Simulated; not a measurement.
# Simulated STM of Ga2Se2, 2 layers, AA'

Aim: Tersoff-Hamann images and vacuum spectra of Ga2Se2, 2 layers, AA'.

Program: an electronic-structure code. Level of theory: plane-wave DFT, r2SCAN-D4, built-in PAW, in the first sound run; inputs show where later runs differ. Results are calculated unless marked as measured.

## Step 1: Starting point

The cell holds 8 atoms: 4 Se and 4 Ga. Cell: a = 3.822 Å, b = 3.822 Å, c = 55.438 Å, α = 90.0°, β = 90.0°, γ = 120.0°. Vacuum lies along c.

## Step 2: Relaxation

The starting cell is a guess, so the in-plane lattice and the atoms are relaxed first, with the slab cut off from its images along the normal.

File input.yaml:

```yaml
crystal:
  lattice:
    - [3.822, 0.0, 0.0]
    - [-1.911, 3.3099490933, 0.0]
    - [0.0, 0.0, 55.4382099543]
  atoms:
    - { symbol: Se, position: [0.3333333333, 0.6666666667, 0.3896229697] }
    - { symbol: Ga, position: [0.0, 0.0, 0.4088254745] }
    - { symbol: Ga, position: [0.0, 0.0, 0.4528384396] }
    - { symbol: Se, position: [0.3333333333, 0.6666666667, 0.4720409443] }
    - { symbol: Se, position: [0.0, 0.0, 0.5279590557] }
    - { symbol: Ga, position: [0.3333333333, 0.6666666667, 0.5471615604] }
    - { symbol: Ga, position: [0.3333333333, 0.6666666667, 0.5911745255] }
    - { symbol: Se, position: [0.0, 0.0, 0.6103770303] }
  periodic: [true, true, false]
kpoints:
  mp_grid: { grid: [8, 8, 1] }
hamiltonian:
  xc: r2scan
  dispersion: d4
scf:
  occupations: { method: fermi_dirac, width: 0.05 }
  convergence: { dr2_threshold: 1.0e-09 }
relax:
  f_tol: 0.015
  max_steps: 90
  cell: {}
output:
  write_potential: true
  write_density: true
  volumetric_format: npy
```

Launch:

```sh
$ dft run input.yaml --threads 4 --pin off --max-ram 6144MiB --backend cpu --events-out ev --progress --plain --runs-dir out
```

Numbers of over 12 decimals in the logs are rounded to 6 here.

Output:

```text
Warning: relax.cell: scf.convergence.dr2_threshold = 1e-9 eV is looser than the 1.61767150102e-10 eV advised for a relaxation that steers and ends on the stress (1e-10 eV for each atom of the cell: 8, times the square of relax.cell.stress_2d_tol = 0.05 N/m over 22.2 Å (the atoms' height at the walk's start and 5 Å past either face), 2.248e-2 GPa, over a crystal's default 0.05). What an SCF threshold leaves in a stress goes as its square root, and in the free energy as the threshold itself, and one threshold admits the most on a small cell: [figures from the program's tests cut] Set scf.convergence.dr2_threshold to 1.61767150102e-10 eV or tighter. [rest of the remark cut]
Engine: dft, aarch64-unknown-linux-gnu
Pseudopotentials: kind: paw
Pseudopotential: Se, paw, valence charge 16, recommended cutoff 500 eV (meta_gga), Se.paw
Pseudopotential: Ga, paw, valence charge 13, recommended cutoff 500 eV (meta_gga), Ga.paw
Functional definition: r2SCAN
  parameter k0 = 0.174
  parameter k1 = 0.065
  parameter a1 = 4.9479
  exchange = r2scan_x(k0 = k0, k1 = k1, a1 = a1)
  correlation = r2scan_c
Crystal: 8 atoms, lattice volume = 701.328 Å³
Basis set: ecut = 500 eV, 17525 PW (Γ), exchange–correlation on 120×120×1620 points (64 copies of the dense FFT grid, shifted against one another)
Bands: 70, of which v1, the nominal top of the filled ones, is band 58 counted from 1 (57 counted from 0)
Symmetry: 12 space group operations
Space group: P-3m1 (ITA 164), of the structure as read, at distance tolerance 8.9e-5 Å
k-points: 10 of 64
Non-local potential: Se, projectors of the file, l = 0: 2, l = 1: 2, l = 2: 3, l = 3: 1
Non-local potential: Ga, projectors of the file, l = 0: 2, l = 1: 2, l = 2: 3, l = 3: 1
PAW form: soft (Blöchl's): semilocal exchange-correlation on the pseudo side does not see the compensation charge
PAW frozen core: Se, regenerated for the run's functional (the file was generated under x = pbe(κ = 0.804, μ = 0.219515), c = pbe(β = 0.066725))
PAW frozen core: Ga, regenerated for the run's functional (the file was generated under x = pbe(κ = 0.804, μ = 0.219515), c = pbe(β = 0.066725))
PAW one-centre angular grid: Se, 590 points (default); XC on 160 Gauss nodes
PAW one-centre angular grid: Ga, 590 points (default); XC on 160 Gauss nodes
Initial density: superposition of atomic densities (neutral atoms: chi_scale 0, normalization atom), corrected by the library's trained network
Initial wavefunctions: pseudopotential atomic-orbital guess
Functional: x = r2scan, c = r2scan; τ floored in thin density (d = 2e-4 eV/Å³)
SCF iter   1: F=—  HF=-37079.814813 eV  |F-HF|=—  |Δ(HF+E_count)|=         —  Δρ=4.34e-3  dr2=6.21e-2  dr2_τ=2.05e-2  ethr=1.77e-3  ⟨swp⟩=9.8  Hψ=3473  notcnv=0  defer=9
preconditioner: auto → Resta (q_TF=auto, 2.021 Å⁻¹)  ε∞=1.6  [insulator: Δε(μ)=1.379 eV  Ē_g=15.440 eV  σ=0.050 eV  W_gap=1.00  n_scr=112 (ndim 8)  ℏωp=12.2 eV  f_vac=0.717  D(μ)=0.00/eV (n_scr^D=0)  ε∞_Penn≈1.6  vacuum switching on, ρ_ref=1.7e-2 e/Å³]
SCF iter   2: F=—  HF=-37079.857669 eV  |F-HF|=—  |Δ(HF+E_count)|=   4.29e-2  Δρ=1.05e-3  dr2=1.75e-2  dr2_τ=2.60e-4  ethr=5.35e-5  ⟨swp⟩=3.5  Hψ=1766  notcnv=0  defer=60
SCF iter   3: F=—  HF=-37079.857046 eV  |F-HF|=—  |Δ(HF+E_count)|=   6.23e-4  Δρ=9.02e-4  dr2=1.22e-2  dr2_τ=1.02e-4  ethr=1.51e-5  ⟨swp⟩=2.4  Hψ=1240  notcnv=0  defer=60
SCF iter   4: F=—  HF=-37079.856829 eV  |F-HF|=—  |Δ(HF+E_count)|=   2.17e-4  Δρ=6.20e-4  dr2=3.72e-3  dr2_τ=4.08e-5  ethr=1.05e-5  ⟨swp⟩=2.9  Hψ=876  notcnv=0  defer=60
SCF iter   5: F=—  HF=-37079.856623 eV  |F-HF|=—  |Δ(HF+E_count)|=   2.06e-4  Δρ=3.48e-4  dr2=9.00e-4  dr2_τ=5.43e-6  ethr=3.21e-6  ⟨swp⟩=2.4  Hψ=963  notcnv=0  defer=60
SCF iter   6: F=—  HF=-37079.856613 eV  |F-HF|=—  |Δ(HF+E_count)|=   1.04e-5  Δρ=1.26e-4  dr2=8.35e-5  dr2_τ=5.67e-7  ethr=7.76e-7  ⟨swp⟩=3.1  Hψ=966  notcnv=0  defer=60
SCF iter   7: F=—  HF=-37079.856620 eV  |F-HF|=—  |Δ(HF+E_count)|=   7.54e-6  Δρ=3.93e-5  dr2=7.63e-6  dr2_τ=7.22e-8  ethr=7.20e-8  ⟨swp⟩=3.1  Hψ=1520  notcnv=0  defer=60
SCF iter   8: F=—  HF=-37079.856500 eV  |F-HF|=—  |Δ(HF+E_count)|=   1.20e-4  Δρ=1.07e-5  dr2=1.41e-6  dr2_τ=2.71e-8  ethr=6.58e-9  ⟨swp⟩=2.6  Hψ=1360  notcnv=0  defer=60
SCF iter   9: F=—  HF=-37079.856499 eV  |F-HF|=—  |Δ(HF+E_count)|=   2.95e-7  Δρ=4.67e-6  dr2=2.88e-7  dr2_τ=1.09e-9  ethr=1.21e-9  ⟨swp⟩=2.9  Hψ=1095  notcnv=0  defer=60
SCF iter  10: F=—  HF=-37079.856499 eV  |F-HF|=—  |Δ(HF+E_count)|=   7.37e-8  Δρ=8.54e-7  dr2=7.89e-9  dr2_τ=8.53e-11  ethr=2.48e-10  ⟨swp⟩=2.6  Hψ=1269  notcnv=0  defer=60
SCF iter  11: F=-37079.856499 eV  HF=-37079.856499 eV  |F-HF|=7.57e-10  |Δ(HF+E_count)|=   1.32e-9  Δρ=3.02e-7  dr2=9.42e-10  dr2_τ=9.34e-12  ethr=1.00e-12  ⟨swp⟩=8.5  Hψ=5523  notcnv=0
SCF 1 converged in 11 iterations: F = -37079.856499 eV  dr2 = 9.42e-10
  greatest PAW one-centre occupation: 1.000 electrons in one spin orbital (limit 2), on the Se atom at site 7 (counted from 0), in its partial waves of l = 2
relax step   1: F+E_penalty+E_count = -37079.85649933 eV  Δ(F+E_penalty+E_count) = +0.000e0 eV  max|allowed force component| = 4.786e-1 eV/Å  Δτ_max = 0.0000 Å  P = -0.993 N/m  Ω = 701.328 Å³  fix = [c, alpha, beta]  reactions: c +0.000 N/m  (11 SCF iters, accepted)
Crystal: 8 atoms, lattice volume = 678.074 Å³
Basis set: ecut = 500 eV, 17087 PW (Γ), exchange–correlation on 120×120×1620 points (64 copies of the dense FFT grid, shifted against one another)
Initial density: handed on by an earlier stage of this run
Initial wavefunctions: those handed on with the density
iter 1 solved again at ethr=8.96e-5 eV; its pass at ethr=3.10e-3 eV (dr2=1.04e-1 eV) is discarded
SCF iter   1: F=—  HF=-37079.889250 eV  |F-HF|=—  |Δ(HF+E_count)|=         —  Δρ=4.87e-3  dr2=1.05e-1  dr2_τ=2.85e-1  ethr=8.96e-5  ⟨swp⟩=3.5  Hψ=3860  notcnv=0
preconditioner: auto → Resta (q_TF=auto, 2.033 Å⁻¹)  ε∞=1.7  [insulator: Δε(μ)=1.928 eV  Ē_g=15.266 eV  σ=0.050 eV  W_gap=1.00  n_scr=100 (ndim 8)  ℏωp=12.4 eV  f_vac=0.710  D(μ)=0.00/eV (n_scr^D=0)  ε∞_Penn≈1.7  vacuum switching on, ρ_ref=1.7e-2 e/Å³]
SCF iter   2: F=—  HF=-37079.945099 eV  |F-HF|=—  |Δ(HF+E_count)|=   5.58e-2  Δρ=2.94e-3  dr2=3.96e-2  dr2_τ=5.13e-4  ethr=8.96e-5  ⟨swp⟩=5.2  Hψ=1493  notcnv=0  defer=1
SCF iter   3: F=—  HF=-37079.948170 eV  |F-HF|=—  |Δ(HF+E_count)|=   3.07e-3  Δρ=1.34e-3  dr2=1.41e-2  dr2_τ=1.46e-4  ethr=3.42e-5  ⟨swp⟩=3.8  Hψ=1238  notcnv=0  defer=6
SCF iter   4: F=—  HF=-37079.951078 eV  |F-HF|=—  |Δ(HF+E_count)|=   2.91e-3  Δρ=5.47e-4  dr2=1.74e-2  dr2_τ=7.14e-5  ethr=1.22e-5  ⟨swp⟩=4.2  Hψ=1352  notcnv=0  defer=18
[...]
SCF iter   9: F=—  HF=-37079.973248 eV  |F-HF|=—  |Δ(HF+E_count)|=   1.22e-4  Δρ=3.59e-6  dr2=8.84e-8  dr2_τ=2.16e-9  ethr=9.56e-10  ⟨swp⟩=2.3  Hψ=1085  notcnv=0  defer=60
SCF iter  10: F=—  HF=-37079.973248 eV  |F-HF|=—  |Δ(HF+E_count)|=   8.66e-8  Δρ=1.12e-6  dr2=5.62e-9  dr2_τ=1.59e-10  ethr=7.62e-11  ⟨swp⟩=3.0  Hψ=1482  notcnv=0  defer=60
SCF iter  11: F=-37079.973248 eV  HF=-37079.973248 eV  |F-HF|=3.44e-9  |Δ(HF+E_count)|=   5.93e-9  Δρ=3.58e-7  dr2=6.21e-10  dr2_τ=2.39e-11  ethr=1.00e-12  ⟨swp⟩=11.0  Hψ=5068  notcnv=0
SCF 3 converged in 11 iterations: F = -37079.973248 eV  dr2 = 6.21e-10
relax step   3: F+E_penalty+E_count = -37079.97324816 eV  Δ(F+E_penalty+E_count) = -2.424e-2 eV  max|allowed force component| = 8.928e-2 eV/Å  Δτ_max = 0.1933 Å  P = -0.478 N/m  Ω = 679.921 Å³  energy of the carried Pulay correction = +1.137e-3 eV  fix = [c, alpha, beta]  reactions: c -0.000 N/m  (11 SCF iters, accepted)
[...]
relax step   4: F+E_penalty+E_count = -37079.97592717 eV  Δ(F+E_penalty+E_count) = -2.679e-3 eV  max|allowed force component| = 1.452e-2 eV/Å  Δτ_max = 0.0290 Å  P = -0.108 N/m  Ω = 677.545 Å³  energy of the carried Pulay correction = +1.266e-3 eV  fix = [c, alpha, beta]  reactions: c -0.000 N/m  (10 SCF iters, accepted)
[...]
relax step   5: F+E_penalty+E_count = -37079.97615818 eV  Δ(F+E_penalty+E_count) = -2.310e-4 eV  max|allowed force component| = 1.289e-3 eV/Å  Δτ_max = 0.0100 Å  P = -0.004 N/m  Ω = 676.875 Å³  energy of the carried Pulay correction = +1.302e-3 eV  fix = [c, alpha, beta]  reactions: c -0.000 N/m  (10 SCF iters, accepted)
Initial wavefunctions: pseudopotential atomic-orbital guess (no wavefunctions were taken with the density)
iter 1 solved again at ethr=2.81e-7 eV; its pass at ethr=3.10e-3 eV (dr2=3.26e-4 eV) is discarded
SCF iter   1: F=—  HF=-37079.974891 eV  |F-HF|=—  |Δ(HF+E_count)|=         —  Δρ=1.96e-5  dr2=8.90e-7  dr2_τ=6.70e-7  ethr=2.81e-7  ⟨swp⟩=5.0  Hψ=6037  notcnv=0
preconditioner: auto → Resta (q_TF=auto, 2.033 Å⁻¹)  ε∞=1.7  [insulator: Δε(μ)=2.114 eV  Ē_g=15.341 eV  σ=0.050 eV  W_gap=1.00  n_scr=100 (ndim 8)  ℏωp=12.4 eV  f_vac=0.707  D(μ)=0.00/eV (n_scr^D=0)  ε∞_Penn≈1.7  vacuum switching on, ρ_ref=1.7e-2 e/Å³]
SCF iter   2: F=—  HF=-37079.974999 eV  |F-HF|=—  |Δ(HF+E_count)|=   1.07e-4  Δρ=1.46e-5  dr2=6.37e-7  dr2_τ=2.08e-8  ethr=7.68e-10  ⟨swp⟩=3.3  Hψ=1672  notcnv=0
SCF iter   3: F=—  HF=-37079.974999 eV  |F-HF|=—  |Δ(HF+E_count)|=   2.32e-7  Δρ=2.52e-6  dr2=1.12e-7  dr2_τ=3.24e-9  ethr=5.49e-10  ⟨swp⟩=2.0  Hψ=1080  notcnv=0
SCF iter   4: F=—  HF=-37079.974999 eV  |F-HF|=—  |Δ(HF+E_count)|=   7.79e-8  Δρ=8.36e-7  dr2=1.46e-8  dr2_τ=3.24e-10  ethr=9.65e-11  ⟨swp⟩=3.0  Hψ=1425  notcnv=0
SCF iter   5: F=—  HF=-37079.974999 eV  |F-HF|=—  |Δ(HF+E_count)|=   1.81e-9  Δρ=4.42e-7  dr2=1.93e-9  dr2_τ=2.10e-11  ethr=1.26e-11  ⟨swp⟩=2.1  Hψ=831  notcnv=0
SCF iter   6: F=—  HF=-37079.974999 eV  |F-HF|=—  |Δ(HF+E_count)|=   1.02e-9  Δρ=2.16e-7  dr2=1.75e-9  dr2_τ=1.38e-11  ethr=1.00e-12  ⟨swp⟩=13.5  Hψ=4904  notcnv=0
SCF iter   7: F=-37079.974999 eV  HF=-37079.974999 eV  |F-HF|=5.82e-11  |Δ(HF+E_count)|=   1.24e-9  Δρ=7.09e-8  dr2=9.89e-11  dr2_τ=1.19e-12  ethr=1.00e-12  ⟨swp⟩=7.0  Hψ=4028  notcnv=0
SCF 6 converged in 7 iterations: F = -37079.974999 eV  dr2 = 9.89e-11
relax step   6: F+E_penalty+E_count = -37079.97499877 eV  Δ(F+E_penalty+E_count) = +1.159e-3 eV  max|allowed force component| = 1.350e-3 eV/Å  Δτ_max = 0.0000 Å  P = -0.014 N/m  Ω = 676.875 Å³  fix = [c, alpha, beta]  reactions: c -0.000 N/m  stress off target by 1.45e-2 N/m on what of the cell is left free  SCF on the basis re-selected at this cell (its energy is not comparable with the rows above)  (7 SCF iters)
basis re-selected at this cell: Δ(F+E_penalty+E_count) = +1.159e-3 eV, ΔP = -0.010 N/m vs the last step (what re-selecting the basis moved, of the pressure what is left beyond the Pulay correction that the steps carried, after the strain that the cell walked since its last selection, with what the two solves' SCF thresholds leave and, on support functions, any second-order correction that the steps lacked; it is no m [...]
WARN: The output density's exchange-correlation potential varies sharply where the density is thin. Do not read a vacuum level from v_tot or v_xc, or from such a field of the output density. On a cell that repeats whose density bears no net charge and no dipole along the vacuum's axis use v_es (v_loc + v_h of the components); under efield.dipole_correction with no amplitude use v_es + v_field, which holds any externa [...]
SCF converged after 7 iterations
Free energy (F): -37079.974999 eV
Harris-Foulkes:  -37079.974999 eV  (|F-HF|=5.82e-11)
Internal energy: -37079.974999 eV  (E = F + TS)
E sigma→0 (E₀):  -37079.974999 eV
Fermi energy:    -4.664831 eV
--- Per-component energies (eV) ---
  E_band       = -3385.913068
  E_kinetic    = 934.884889
  E_local      = -881798.378282  (includes V_loc(G=0)·N_el)
  E_nonlocal   = -673.914332
  E_hartree    = 439824.715260
  E_xc         = -642.169430
  E_vxc        = -660.623800  (∫ρ·V_xc dr)
  E_paw        = -15714.812349  (= ΣΔE_a)
  E_vpaw       = -870.968572  (= ΣTr[D̂ρ^β])
  E_aug_tail   = -0.000984  (compensation charges beyond the density's cutoff)
  E_vtau       = 33.652223  (kinetic-family band-sum trace: ∫τ·v_τ [+ j·A + Jᵃ·Aᵃ] dr)
  E_ewald      = 421000.276751
  E_disp       = -0.905162  (pairwise vdW)
  E_core_change = -9.671360  (= ΣΔE_core)
  E_smearing   = -0.000000  (= −TS)
  E_closure    = 0.000000  (closes the sum)
  Σ components = -37079.974999   (vs F -37079.974999, Δ=0.00e0)
--- Forces (eV/Å), atoms counted from 1 ---
  atom   1  Se    -0.00000000     0.00000000     0.00049216
  atom   2  Ga     0.00000000    -0.00000000     0.00070500
  atom   3  Ga     0.00000000    -0.00000000     0.00091187
  atom   4  Se    -0.00000000     0.00000000     0.00135026
  atom   5  Se     0.00000000    -0.00000000    -0.00135026
  atom   6  Ga    -0.00000000     0.00000000    -0.00091187
  atom   7  Ga    -0.00000000     0.00000000    -0.00070500
  atom   8  Se     0.00000000    -0.00000000    -0.00049216
  max |Σ_I F_I| component: 2.17e-19 eV/Å
--- 2D stress c σ (N/m, compression-positive) ---
       -0.014482      -0.000000       0.000000
       -0.000000      -0.014482       0.000000
        0.000000       0.000000      -0.000000
  P = ½ c Tr σ = -0.0145 N/m
--- Band table (eV; the first three rows and the last of 10) ---
  k-point 0: bands = [... 54 lower, -6.5797, -6.5797, -6.4591, -5.7509, -3.6313, -3.2086, -2.5814, -2.5207, ... 8 higher]
  k-point 1: bands = [... 54 lower, -6.8584, -6.8073, -6.2517, -5.7457, -2.7709, -2.5311, -2.1079, -2.0042, ... 8 higher]
  k-point 2: bands = [... 54 lower, -7.3455, -7.2819, -6.3281, -6.1243, -3.0303, -2.8045, -2.5331, -2.4808, ... 8 higher]
  k-point 9: bands = [... 54 lower, -7.7559, -7.7125, -7.4812, -7.4444, -3.2217, -2.9997, -2.3819, -2.2099, ... 8 higher]
  ° read free of the cell's end (the report's vacuum.weakly_bound_levels)
--- Relaxed structure (5 steps of the walk, 5 accepted, 1 SCFs on fresh bases) ---
  F+E_penalty+E_count = -37079.97499877 eV   max|allowed force component| = 1.350e-3 eV/Å   (the final SCF, on the basis selected at the relaxed cell)
  cell:  # Å, volume = 676.8747 Å³
    - [3.754778, 0.0, 0]
    - [-1.877389, 3.251733, 0]
    - [0, 0, 55.4382099543]
  atoms:
    - { symbol: Se, position: [0.333333, 0.666667, 0.384082] }
    - { symbol: Ga, position: [9.251858539620023e-18, -5.088522196306341e-17, 0.404950] }
    - { symbol: Ga, position: [9.251858539620023e-18, -5.088522196306341e-17, 0.448818] }
    - { symbol: Se, position: [0.333333, 0.666667, 0.469659] }
    - { symbol: Se, position: [9.251858539620023e-18, -5.088522196306341e-17, 0.530341] }
    - { symbol: Ga, position: [0.333333, 0.666667, 0.551182] }
    - { symbol: Ga, position: [0.333333, 0.666667, 0.595050] }
    - { symbol: Se, position: [9.25185853962003e-18, -5.08852219630634e-17, 0.615918] }
```

Run time: 2.5 min. Hardware: 4 threads of Arm Neoverse V1, shared host; peak memory 3 GiB; 9.5 min of CPU time.

Step by step:

| step | energy less that of the first step (eV) | largest force component (eV/Å) | volume (Å³) |
| --- | --- | --- | --- |
| 1 | 0.0000 | 0.4786 | 701.33 |
| 2 | -0.0925 | 0.2713 | 678.07 |
| 3 | -0.1167 | 0.0893 | 679.92 |
| 4 | -0.1194 | 0.0145 | 677.55 |
| 5 | -0.1197 | 0.0013 | 676.87 |
| 6* | -0.1185 | 0.0014 | 676.87 |

Relaxation steps marked * repeat the geometry before them on a plane-wave basis chosen anew for their cell, so energy and pressure can jump there.

The run keeps the 12 symmetry operations that it works with, so distortions that break them were not tested.

| cell as run | before | after | change |
| --- | --- | --- | --- |
| a (Å) | 3.822 | 3.755 | -1.8 % |
| b (Å) | 3.822 | 3.755 | -1.8 % |

The atoms that moved most (Å, along periodic axes as changes of fractional coordinates times the final cell, across vacuum about the mean position):

| atom | dx | dy | dz | length |
| --- | --- | --- | --- | --- |
| Se8 | 0.000 | 0.000 | 0.307 | 0.307 |
| Se1 | 0.000 | 0.000 | -0.307 | 0.307 |
| Ga3 | 0.000 | 0.000 | -0.223 | 0.223 |
| Ga6 | 0.000 | 0.000 | 0.223 | 0.223 |
| Ga2 | 0.000 | 0.000 | -0.215 | 0.215 |
| Ga7 | 0.000 | 0.000 | 0.215 | 0.215 |
| Se4 | 0.000 | 0.000 | -0.132 | 0.132 |
| Se5 | 0.000 | 0.000 | 0.132 | 0.132 |

Numbers from this step:

| Property | Result |
| --- | --- |
| gap on the k-mesh | 2.114 eV |

The lattice constant a goes from 3.822 to 3.755 Å.

(Part 1 of 3 ends here.)

[Logs are printed without paths, hosts, clocks, repeated set-up lines and the standing remarks that a program may print on its own settings, such as how far it seeks lower states.]

[Hosts, paths, dates, database ids (printed as entryN), source tags and the programs' standing remarks are cut or masked in the printed files.]
